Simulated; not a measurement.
# Random alloy of the zinc-blende GaP-GaAs line, x = 0.625 (64 atoms), relaxed: mesh and functional compared

Which bonds does the relaxation leave, and how do the Kohn-Sham gap, forces and pressure change with k-mesh and functional?

Calculated with an electronic-structure code: Kohn-Sham DFT, PBE, PAW (set soft_2), plane waves; cutoff 420 eV, Γ point, fermi-dirac smearing of 0.025 eV.

**The cell**

The cell holds 64 atoms: 32 Ga, 20 As and 12 P. Cell: a = 11.320 Å, b = 11.320 Å, c = 11.320 Å, α = 90.0°, β = 90.0°, γ = 90.0°. It derives from GaP (zinc-blende GaP-GaAs) and GaAs, repeated 2×2×2. Zinc-blende GaP-GaAs: 64 atoms, 20 of 32 P sites given to As at random, cell and internal coordinates interpolated linearly between the end members (Vegard's rule); not relaxed, displaced by a Gaussian of 0.02 Å. Lattice constants are starting values near those of PBE.

Cell and atoms were relaxed with PBE. The walk converged after 3 steps by the program's count, with a largest force component of 0.0138 eV/Å; it began at an r.m.s. force component of 0.33 eV/Å. The edges went from 11.320, 11.320, 11.320 to 11.320, 11.315, 11.317 Å, and the volume from 22.665 to 22.648 Å³ an atom (-0.1 %).

The input of the reference single point:

```yaml
crystal:
  lattice:
    - [11.31993, 0.00025, 0.00079]
    - [0.00025, 11.31471, 0.00014]
    - [0.00079, 0.00014, 11.31679]
  atoms:
    - { symbol: Ga, position: [0.00041, 0.99922, 0.99937] }
    - { symbol: As, position: [0.12633, 0.12278, 0.12614] }
    - { symbol: Ga, position: [0.99746, 0.24575, 0.25422] }
    - { symbol: As, position: [0.12548, 0.37459, 0.37518] }
    [... 58 atom lines left out ...]
    - { symbol: Ga, position: [0.74536, 0.74669, 0.50293] }
    - { symbol: As, position: [0.87281, 0.87589, 0.62432] }
kpoints:
  mp_grid: { grid: [1, 1, 1] }
hamiltonian:
  xc: pbe
scf:
  occupations: { method: fermi_dirac, width: 0.025 }
output:
  forces: true
  stress: true
  populations: true
  dos:
    method: { smearing: { sigma: 0.08 } }
    de: 0.05
    projected: { site_lists: { As: [As], Ga: [Ga], P: [P] } }
  eigenvalues: true
  write_density: true
  write_potential: true
  volumetric_format: npy
```

**Bonds after relaxation**

Bonds by pair of elements; cutoffs follow the first minimum of g(r), held within bounds set by covalent radii, and pairs that aren't listed don't count as bonded:

| pair A-B | cutoff (Å) | bonds | mean length (Å) | spread (Å) | shortest (Å) | B about A | A about B |
| --- | --- | --- | --- | --- | --- | --- | --- |
| Ga-As | 2.88 | 80 | 2.48 | 0.009 | 2.46 | 2.5 | 4 |
| Ga-P | 2.83 | 48 | 2.41 | 0.009 | 2.39 | 1.5 | 4 |

How many atoms have how many bonded neighbours:

| element | mean | 4 |
| --- | --- | --- |
| As | 4 | 20 |
| Ga | 4 | 32 |
| P | 4 | 12 |

**Levels of theory**

Single points at the relaxed geometry:

```
functional  k-mesh  Kohn-Sham gap (eV)  pressure (GPa)  r.m.s. force component (eV/Å)  SCF cycles     time
       PBE   1×1×1               0.608           -0.01                          0.005           9  1.8 min
       PBE   2×2×2               0.623           -0.21                          0.011           9   12 min
     HSE06   1×1×1               1.552           -2.04                          0.017          24   22 min
    r2SCAN   1×1×1               1.098           -2.61                          0.018           9  2.9 min
    PBEsol   1×1×1               0.534           -2.86                          0.011           8     82 s
```

The gap is that between the highest filled and lowest empty Kohn-Sham level on the run's k-points. Cutoffs: 420 eV for PBE, HSE06 and PBEsol; 500 eV for r2SCAN. Times come from shared hosts and are rough.

**Findings**

The Kohn-Sham gap is 0.61 eV with PBE on the 1×1×1 mesh and 0.62 eV on 2×2×2. On the 1×1×1 mesh HSE06 changes the gap by +0.94 eV against PBE. Carrying that shift over to the 2×2×2 mesh gives 0.62 + 0.94 = 1.57 eV, an estimate that takes the shift to be alike at all k-points. On the reference's mesh the gap changes with r2SCAN by +0.49 eV and PBEsol by -0.07 eV. Against the reference the pressure changes with HSE06 by -2.0 GPa, r2SCAN by -2.6 GPa and PBEsol by -2.9 GPa; a negative change means a smaller volume than PBE would take. The denser mesh moves the energy by -86.8 meV/atom and the pressure by -0.20 GPa, so the reference mesh, on which the relaxation ran, isn't converged.

Limits: All single points share the geometry relaxed with PBE. One random arrangement of the atoms on their sites. In some runs the program notes that it cut back its work space to fit the memory limit, the exchange threshold is loose for the stress and the SCF threshold is loose for the stress. Spin–orbit coupling is left out; it splits the top valence bands of compounds with Ge, As, Se, Sb or Te and narrows their gaps.

Measured cost of this study's runs, whether or not they are used above (Ga8As5P3, 64 atoms), all on 4 threads of Intel Xeon at 2.50GHz (Skylake/Cascade Lake), shared host:

| run | level | k-mesh | cutoff | wall time |
| --- | --- | --- | --- | --- |
| SCF | PBE | 1×1×1 | 420 eV | 48 s |
| cell relaxation | PBE | 1×1×1 | 420 eV | 3.7 min |
| SCF and DOS | PBE | 1×1×1 | 420 eV | 1.8 min |
| SCF and DOS | PBE | 2×2×2 | 420 eV | 12 min |
| SCF and DOS | HSE06 | 1×1×1 | 420 eV | 22 min |
| SCF and DOS | r2SCAN | 1×1×1 | 500 eV | 2.9 min |
| SCF and DOS | PBEsol | 1×1×1 | 420 eV | 82 s |

[Logs are printed without paths, hosts, clocks, repeated set-up lines and the standing remarks that a program may print on its own settings, such as how far it seeks lower states.]

[Hosts, paths, dates, database ids (printed as entryN), source tags and the programs' standing remarks are cut or masked in the printed files.]
